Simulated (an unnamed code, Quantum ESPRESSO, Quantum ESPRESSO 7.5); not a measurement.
## STM maps of 1T-PtSeTe, 1 layer

Aim: filled- and empty-state images of 1T-PtSeTe, 1 layer in the Tersoff-Hamann picture.

Main program and level: Quantum ESPRESSO 7.5; plane-wave DFT, PBEsol, GBRV ultrasoft pseudopotentials (geometry and cross-check by the unnamed code with PAW datasets; geometry under PBE).

## 1. The starting structure

The cell holds 3 atoms: 1 Te, 1 Pt and 1 Se. Cell: a = 3.885 Å, b = 3.885 Å, c = 18.332 Å, α = 90.0°, β = 90.0°, γ = 120.0°. It derives from PtSeTe. Vacuum lies along c.

This sheet is a model structure: its symmetry is held, and its stability is not tested here.

## 2. Relaxation with the unnamed code

A relaxation in the unnamed code fixes the structure of this slab for the runs on it.

input.yaml

```yaml
crystal:
  lattice:
    - [3.885, 0.0, 0.0]
    - [-1.9425, 3.3645086937, 0.0]
    - [0.0, 0.0, 18.3323254811]
  atoms:
    - { symbol: Te, position: [0.6666666667, 0.3333333333, 0.4363876262] }
    - { symbol: Pt, position: [0.0, 0.0, 0.5106677394] }
    - { symbol: Se, position: [0.3333333333, 0.6666666667, 0.5636123738] }
kpoints:
  mp_grid: { grid: [12, 12, 1] }
hamiltonian:
  xc: pbe
scf:
  occupations: { method: fermi_dirac, width: 0.05 }
  convergence: { dr2_threshold: 1.0e-08 }
relax:
  f_tol: 0.02
output:
  write_potential: true
  write_density: true
  volumetric_format: npy
```

Command:

```
> dft run input.yaml --threads 4 --pin off --max-ram 8192MiB --backend cpu --events-out ev --progress --plain --runs-dir out
```

Numbers of over 12 decimals in the logs are rounded to 6 here.

The program printed:

```text
Engine: dft, aarch64-unknown-linux-gnu
Pseudopotentials: kind: paw
Pseudopotential: Te, paw, valence charge 16, recommended cutoff 420 eV (normal), Te.paw
Pseudopotential: Pt, paw, valence charge 18, recommended cutoff 420 eV (normal), Pt.paw
Pseudopotential: Se, paw, valence charge 16, recommended cutoff 420 eV (normal), Se.paw
Functional definition: PBE
  parameter kappa = 0.804
  parameter beta = 0.066725
  exchange = pbe_x(kappa = kappa, mu = beta*pi^2/3)
  correlation = pbe_c(beta = beta)
Crystal: 3 atoms, lattice volume = 239.624 Å³
Basis set: ecut = 420 eV, 4765 PW (Γ), exchange–correlation on 54×54×250 points (8 copies of the dense FFT grid, shifted against one another)
Bands: 30, of which v1, the nominal top of the filled ones, is band 25 counted from 1 (24 counted from 0)
Symmetry: 6 space group operations
Space group: P3m1 (ITA 156), of the structure as read, at distance tolerance 6.2e-5 Å
k-points: 19 of 144 (time reversal used)
Non-local potential: Te, projectors of the file, l = 0: 2, l = 1: 2, l = 2: 2, l = 3: 2
Non-local potential: Pt, projectors of the file, l = 0: 3, l = 1: 2, l = 2: 2, l = 3: 1
Non-local potential: Se, projectors of the file, l = 0: 2, l = 1: 2, l = 2: 3, l = 3: 1
PAW form: soft (Blöchl's): semilocal exchange-correlation on the pseudo side does not see the compensation charge
PAW one-centre angular grid: Te, 590 points (default); XC on 64 Gauss nodes
PAW one-centre angular grid: Pt, 590 points (default); XC on 64 Gauss nodes
PAW one-centre angular grid: Se, 590 points (default); XC on 64 Gauss nodes
Initial density: superposition of atomic densities (neutral atoms: chi_scale 0, normalization atom), corrected by the library's trained network
Initial wavefunctions: pseudopotential atomic-orbital guess
Functional: x = pbe(κ = 0.804, μ = 0.219515), c = pbe(β = 0.066725)
SCF iter   1: F=—  HF=-24972.588715 eV  |F-HF|=—  |Δ(HF+E_count)|=         —  Δρ=2.19e-3  dr2=4.78e-2  ethr=1.77e-3  ⟨swp⟩=8.7  Hψ=2800  notcnv=0
preconditioner: auto → Resta (q_TF=auto, 2.101 Å⁻¹)  ε∞=2.5  [insulator: Δε(μ)=0.654 eV  Ē_g=9.290 eV  σ=0.050 eV  W_gap=1.00  n_scr=42 (ndim 8)  ℏωp=11.3 eV  f_vac=0.684  D(μ)=0.01/eV (n_scr^D=0)  ε∞_Penn≈2.5  vacuum switching on, ρ_ref=6.3e-3 e/Å³]
SCF iter   2: F=—  HF=-24972.582156 eV  |F-HF|=—  |Δ(HF+E_count)|=   6.56e-3  Δρ=1.51e-3  dr2=2.38e-2  ethr=9.56e-5  ⟨swp⟩=3.2  Hψ=1029  notcnv=0  defer=2
SCF iter   3: F=—  HF=-24972.579523 eV  |F-HF|=—  |Δ(HF+E_count)|=   2.63e-3  Δρ=7.13e-4  dr2=2.67e-3  ethr=4.75e-5  ⟨swp⟩=2.1  Hψ=750  notcnv=0  defer=2
SCF iter   4: F=—  HF=-24972.579341 eV  |F-HF|=—  |Δ(HF+E_count)|=   1.82e-4  Δρ=2.41e-4  dr2=1.48e-4  ethr=5.34e-6  ⟨swp⟩=2.8  Hψ=889  notcnv=0  defer=2
SCF iter   5: F=—  HF=-24972.579367 eV  |F-HF|=—  |Δ(HF+E_count)|=   2.60e-5  Δρ=1.18e-4  dr2=4.85e-5  ethr=2.97e-7  ⟨swp⟩=2.2  Hψ=835  notcnv=0  defer=2
SCF iter   6: F=—  HF=-24972.579376 eV  |F-HF|=—  |Δ(HF+E_count)|=   9.13e-6  Δρ=3.67e-5  dr2=3.93e-6  ethr=9.69e-8  ⟨swp⟩=2.0  Hψ=744  notcnv=0  defer=2
SCF iter   7: F=—  HF=-24972.579357 eV  |F-HF|=—  |Δ(HF+E_count)|=   1.91e-5  Δρ=1.37e-5  dr2=5.47e-7  ethr=7.86e-9  ⟨swp⟩=2.0  Hψ=782  notcnv=0  defer=2
SCF iter   8: F=—  HF=-24972.579358 eV  |F-HF|=—  |Δ(HF+E_count)|=   3.74e-7  Δρ=3.11e-6  dr2=3.14e-8  ethr=1.09e-9  ⟨swp⟩=2.0  Hψ=765  notcnv=0  defer=2
SCF iter   9: F=-24972.579358 eV  HF=-24972.579358 eV  |F-HF|=2.87e-9  |Δ(HF+E_count)|=   3.15e-8  Δρ=7.67e-7  dr2=2.08e-9  ethr=2.00e-11  ⟨swp⟩=9.9  Hψ=3746  notcnv=0
SCF 1 converged in 9 iterations: F = -24972.579358 eV  dr2 = 2.08e-9
  greatest PAW one-centre occupation: 1.000 electrons in one spin orbital (limit 2), on the Pt atom at site 1 (counted from 0), in its partial waves of l = 0
relax step   1: F+E_penalty+E_count = -24972.57935773 eV  Δ(F+E_penalty+E_count) = +0.000e0 eV  max|allowed force component| = 3.179e0 eV/Å  Δτ_max = 0.0000 Å  (9 SCF iters, accepted)
Initial density: handed on by an earlier stage of this run
Initial wavefunctions: those handed on with the density
iter 1 solved again at ethr=1.24e-4 eV; its pass at ethr=3.10e-3 eV (dr2=6.21e-2 eV) is discarded
SCF iter   1: F=—  HF=-24973.110528 eV  |F-HF|=—  |Δ(HF+E_count)|=         —  Δρ=8.49e-3  dr2=6.27e-2  ethr=1.24e-4  ⟨swp⟩=1.8  Hψ=2738  notcnv=0  defer=2
preconditioner: auto → Resta (q_TF=auto, 2.101 Å⁻¹)  ε∞=2.6  [insulator: Δε(μ)=1.066 eV  Ē_g=8.801 eV  σ=0.050 eV  W_gap=1.00  n_scr=42 (ndim 8)  ℏωp=11.3 eV  f_vac=0.668  D(μ)=0.00/eV (n_scr^D=0)  ε∞_Penn≈2.6  vacuum switching on, ρ_ref=5.6e-3 e/Å³]
SCF iter   2: F=—  HF=-24973.101057 eV  |F-HF|=—  |Δ(HF+E_count)|=   9.47e-3  Δρ=4.16e-3  dr2=1.88e-2  ethr=1.24e-4  ⟨swp⟩=2.3  Hψ=831  notcnv=0  defer=2
SCF iter   3: F=—  HF=-24973.103006 eV  |F-HF|=—  |Δ(HF+E_count)|=   1.95e-3  Δρ=2.10e-3  dr2=3.32e-2  ethr=3.76e-5  ⟨swp⟩=2.4  Hψ=836  notcnv=0  defer=2
SCF iter   4: F=—  HF=-24973.100125 eV  |F-HF|=—  |Δ(HF+E_count)|=   2.88e-3  Δρ=5.37e-4  dr2=6.24e-4  ethr=3.76e-5  ⟨swp⟩=2.1  Hψ=700  notcnv=0  defer=2
SCF iter   5: F=—  HF=-24973.100185 eV  |F-HF|=—  |Δ(HF+E_count)|=   6.02e-5  Δρ=1.81e-4  dr2=1.26e-4  ethr=1.25e-6  ⟨swp⟩=2.0  Hψ=783  notcnv=0  defer=2
SCF iter   6: F=—  HF=-24973.100175 eV  |F-HF|=—  |Δ(HF+E_count)|=   9.38e-6  Δρ=8.51e-5  dr2=2.77e-5  ethr=2.51e-7  ⟨swp⟩=2.0  Hψ=729  notcnv=0  defer=2
SCF iter   7: F=—  HF=-24973.100181 eV  |F-HF|=—  |Δ(HF+E_count)|=   5.79e-6  Δρ=2.77e-5  dr2=1.84e-6  ethr=5.53e-8  ⟨swp⟩=2.0  Hψ=743  notcnv=0  defer=2
SCF iter   8: F=—  HF=-24973.100153 eV  |F-HF|=—  |Δ(HF+E_count)|=   2.78e-5  Δρ=8.20e-6  dr2=1.95e-7  ethr=3.68e-9  ⟨swp⟩=2.0  Hψ=776  notcnv=0  defer=3
SCF iter   9: F=-24973.100153 eV  HF=-24973.100153 eV  |F-HF|=2.94e-9  |Δ(HF+E_count)|=   2.07e-7  Δρ=1.25e-6  dr2=5.75e-9  ethr=2.00e-11  ⟨swp⟩=8.1  Hψ=4036  notcnv=0
SCF 2 converged in 9 iterations: F = -24973.100153 eV  dr2 = 5.75e-9
relax step   2: F+E_penalty+E_count = -24973.10015350 eV  Δ(F+E_penalty+E_count) = -5.208e-1 eV  max|allowed force component| = 4.029e-1 eV/Å  Δτ_max = 0.1991 Å  (9 SCF iters, accepted)
SCF iter   1: F=—  HF=-24973.102925 eV  |F-HF|=—  |Δ(HF+E_count)|=         —  Δρ=1.45e-3  dr2=2.78e-3  ethr=8.20e-5  ⟨swp⟩=4.9  Hψ=1685  notcnv=0  defer=3
preconditioner: auto → Resta (q_TF=auto, 2.101 Å⁻¹)  ε∞=2.7  [insulator: Δε(μ)=0.949 eV  Ē_g=8.644 eV  σ=0.050 eV  W_gap=1.00  n_scr=42 (ndim 8)  ℏωp=11.3 eV  f_vac=0.664  D(μ)=0.00/eV (n_scr^D=0)  ε∞_Penn≈2.7  vacuum switching on, ρ_ref=5.4e-3 e/Å³]
SCF iter   2: F=—  HF=-24973.102548 eV  |F-HF|=—  |Δ(HF+E_count)|=   3.77e-4  Δρ=7.61e-4  dr2=7.50e-4  ethr=5.57e-6  ⟨swp⟩=2.5  Hψ=1045  notcnv=0  defer=3
SCF iter   3: F=—  HF=-24973.102682 eV  |F-HF|=—  |Δ(HF+E_count)|=   1.34e-4  Δρ=4.33e-4  dr2=1.35e-3  ethr=1.50e-6  ⟨swp⟩=2.3  Hψ=814  notcnv=0  defer=3
SCF iter   4: F=—  HF=-24973.102524 eV  |F-HF|=—  |Δ(HF+E_count)|=   1.58e-4  Δρ=1.20e-4  dr2=1.56e-4  ethr=1.50e-6  ⟨swp⟩=2.0  Hψ=699  notcnv=0  defer=3
SCF iter   5: F=—  HF=-24973.102514 eV  |F-HF|=—  |Δ(HF+E_count)|=   1.01e-5  Δρ=6.09e-5  dr2=1.58e-5  ethr=3.12e-7  ⟨swp⟩=1.5  Hψ=585  notcnv=0  defer=3
SCF iter   6: F=—  HF=-24973.102527 eV  |F-HF|=—  |Δ(HF+E_count)|=   1.29e-5  Δρ=1.94e-5  dr2=1.22e-6  ethr=3.15e-8  ⟨swp⟩=2.0  Hψ=752  notcnv=0  defer=3
SCF iter   7: F=—  HF=-24973.102495 eV  |F-HF|=—  |Δ(HF+E_count)|=   3.15e-5  Δρ=8.64e-6  dr2=2.33e-7  ethr=2.44e-9  ⟨swp⟩=2.1  Hψ=747  notcnv=0  defer=3
SCF iter   8: F=—  HF=-24973.102496 eV  |F-HF|=—  |Δ(HF+E_count)|=   1.78e-7  Δρ=2.08e-6  dr2=1.27e-8  ethr=4.66e-10  ⟨swp⟩=2.0  Hψ=758  notcnv=0  defer=3
SCF iter   9: F=-24973.102496 eV  HF=-24973.102496 eV  |F-HF|=1.15e-9  |Δ(HF+E_count)|=   1.58e-8  Δρ=4.84e-7  dr2=4.73e-10  ethr=2.00e-11  ⟨swp⟩=9.0  Hψ=3496  notcnv=0
SCF 3 converged in 9 iterations: F = -24973.102496 eV  dr2 = 4.73e-10
relax step   3: F+E_penalty+E_count = -24973.10249560 eV  Δ(F+E_penalty+E_count) = -2.342e-3 eV  max|allowed force component| = 3.512e-1 eV/Å  Δτ_max = 0.0458 Å  (9 SCF iters, accepted)
SCF iter   1: F=—  HF=-24973.109815 eV  |F-HF|=—  |Δ(HF+E_count)|=         —  Δρ=1.41e-3  dr2=1.62e-3  ethr=1.44e-5  ⟨swp⟩=4.4  Hψ=1595  notcnv=0  defer=3
preconditioner: auto → Resta (q_TF=auto, 2.101 Å⁻¹)  ε∞=2.7  [insulator: Δε(μ)=1.047 eV  Ē_g=8.699 eV  σ=0.050 eV  W_gap=1.00  n_scr=42 (ndim 8)  ℏωp=11.3 eV  f_vac=0.667  D(μ)=0.00/eV (n_scr^D=0)  ε∞_Penn≈2.7  vacuum switching on, ρ_ref=5.5e-3 e/Å³]
SCF iter   2: F=—  HF=-24973.109718 eV  |F-HF|=—  |Δ(HF+E_count)|=   9.76e-5  Δρ=7.60e-4  dr2=7.08e-4  ethr=3.25e-6  ⟨swp⟩=2.4  Hψ=923  notcnv=0  defer=3
SCF iter   3: F=—  HF=-24973.109761 eV  |F-HF|=—  |Δ(HF+E_count)|=   4.37e-5  Δρ=4.12e-4  dr2=8.95e-4  ethr=1.42e-6  ⟨swp⟩=2.0  Hψ=707  notcnv=0  defer=3
SCF iter   4: F=—  HF=-24973.109695 eV  |F-HF|=—  |Δ(HF+E_count)|=   6.63e-5  Δρ=1.21e-4  dr2=1.05e-4  ethr=1.42e-6  ⟨swp⟩=1.8  Hψ=608  notcnv=0  defer=3
SCF iter   5: F=—  HF=-24973.109683 eV  |F-HF|=—  |Δ(HF+E_count)|=   1.16e-5  Δρ=3.72e-5  dr2=2.58e-6  ethr=2.10e-7  ⟨swp⟩=1.8  Hψ=610  notcnv=0  defer=3
SCF iter   6: F=—  HF=-24973.109642 eV  |F-HF|=—  |Δ(HF+E_count)|=   4.14e-5  Δρ=1.35e-5  dr2=3.61e-7  ethr=5.17e-9  ⟨swp⟩=2.1  Hψ=767  notcnv=0  defer=3
SCF iter   7: F=—  HF=-24973.109642 eV  |F-HF|=—  |Δ(HF+E_count)|=   2.18e-7  Δρ=3.48e-6  dr2=4.76e-8  ethr=7.22e-10  ⟨swp⟩=2.0  Hψ=773  notcnv=0  defer=3
SCF iter   8: F=-24973.109642 eV  HF=-24973.109642 eV  |F-HF|=2.35e-9  |Δ(HF+E_count)|=   1.65e-8  Δρ=9.83e-7  dr2=2.61e-9  ethr=2.00e-11  ⟨swp⟩=9.1  Hψ=3623  notcnv=0
SCF 4 converged in 8 iterations: F = -24973.109642 eV  dr2 = 2.61e-9
relax step   4: F+E_penalty+E_count = -24973.10964224 eV  Δ(F+E_penalty+E_count) = -7.147e-3 eV  max|allowed force component| = 1.348e-2 eV/Å  Δτ_max = 0.0260 Å  (8 SCF iters, accepted)
NSCF: frozen V_eff on 19 k-points
the band table was solved once a step of the walk had ended and its energy, with any forces and stress, was formed, with the checks that follow a solve (3081 applications of the Hamiltonian). They found nothing against the state; the energy, forces and stress were not computed again (output.eigenvalues in the input reference)
SCF converged after 8 iterations
Free energy (F): -24973.109642 eV
Harris-Foulkes:  -24973.109642 eV  (|F-HF|=2.35e-9)
Internal energy: -24973.109636 eV  (E = F + TS)
E sigma→0 (E₀):  -24973.109639 eV
Entropy (-TS):   -0.000006 eV (-0.002 meV/atom)
Fermi energy:    0.308528 eV
--- Per-component energies (eV) ---
  E_band       = -1467.538558
  E_kinetic    = 935.483187
  E_local      = -37366.997021  (includes V_loc(G=0)·N_el)
  E_nonlocal   = -706.162275
  E_hartree    = 18313.012687
  E_xc         = -489.740092
  E_vxc        = -504.389283  (∫ρ·V_xc dr)
  E_paw        = -16028.601143  (= ΣΔE_a)
  E_vpaw       = -451.504648  (= ΣTr[D̂ρ^β])
  E_aug_tail   = -0.000586  (compensation charges beyond the density's cutoff)
  E_ewald      = 10369.895606
  E_smearing   = -0.000006  (= −TS)
  E_closure    = -0.000000  (closes the sum)
  Σ components = -24973.109642   (vs F -24973.109642, Δ=0.00e0)
--- Forces (eV/Å), atoms counted from 1 ---
  atom   1  Te     0.00000000     0.00000000    -0.00179124
  atom   2  Pt    -0.00000000    -0.00000000    -0.01169192
  atom   3  Se    -0.00000000    -0.00000000     0.01347263
  max |Σ_I F_I| component: 1.05e-5 eV/Å
--- Band table (eV; the first three rows and the last of 19) ---
  k-point 0: bands = [... 21 lower, -1.8399, -0.7422, -0.1934, -0.1934, 2.4926, 2.4926, 3.7053, 4.7249, ... 1 higher]
  k-point 1: bands = [... 21 lower, -1.9887, -0.6772, -0.3269, -0.2248, 1.9737, 2.3748, 3.9510, 4.8805, ... 1 higher]
  k-point 2: bands = [... 21 lower, -2.3582, -0.7409, -0.3788, -0.3478, 1.1223, 2.1698, 4.4280, 5.0954, ... 1 higher]
  k-point 18: bands = [... 21 lower, -3.0535, -2.4097, -1.5898, -1.4218, 0.8527, 1.5748, 4.8466, 6.6469, ... 1 higher]
--- Relaxed structure (4 steps of the walk, 4 accepted, 0 SCFs on fresh bases) ---
  F+E_penalty+E_count = -24973.10964224 eV   max|allowed force component| = 1.348e-2 eV/Å
  atoms:
    - { symbol: Te, position: [0.666667, 0.333333, 0.428730] }
    - { symbol: Pt, position: [-1.7141735493588908e-18, 0, 0.505760] }
    - { symbol: Se, position: [0.333333, 0.666667, 0.576178] }
```

The job ended after 10 s (4 threads of Arm Neoverse V2, shared host; peak memory 0.58 GiB; 38 s of CPU time).

Relaxation path:

```
step  energy less that of the first step (eV)  largest force component (eV/Å)
   1                                   0.0000                          3.1791
   2                                  -0.5208                          0.4029
   3                                  -0.5231                          0.3512
   4                                  -0.5303                          0.0135
```

The atoms that moved most (Å):

| atom | dx | dy | dz | length |
| --- | --- | --- | --- | --- |
| Se3 | 0.000 | 0.000 | 0.230 | 0.230 |
| Te1 | 0.000 | 0.000 | -0.140 | 0.140 |
| Pt2 | 0.000 | 0.000 | -0.090 | 0.090 |

The relaxed structure:

```xyz
3
Lattice="3.8850 0.0000 0.0000 -1.9425 3.3645 0.0000 0.0000 0.0000 18.3323" Properties=species:S:1:pos:R:3
Te    1.9425    1.1215    7.8596
Pt    0.0000    0.0000    9.2718
Se    0.0000    2.2430   10.5627
```

The relaxation lowers the energy by 177 meV an atom.

This step gave:

```
free energy         : -24973.1096 eV
Fermi energy        : 0.3085 eV
gap by band count   : 1.046 eV
symmetry operations : 6
```

[end of part 1 of 5]

[Logs are printed without paths, hosts, clocks, repeated set-up lines and the standing remarks that a program may print on its own settings, such as how far it seeks lower states.]

[Hosts, paths, dates, database ids (printed as entryN), source tags and the programs' standing remarks are cut or masked in the printed files.]

[Maps of the electrostatic potential energy from the unnamed code leave out the sawtooth potential of an applied field or a dipole correction, so their vacuum need not be flat; planar profiles and work functions include it.]
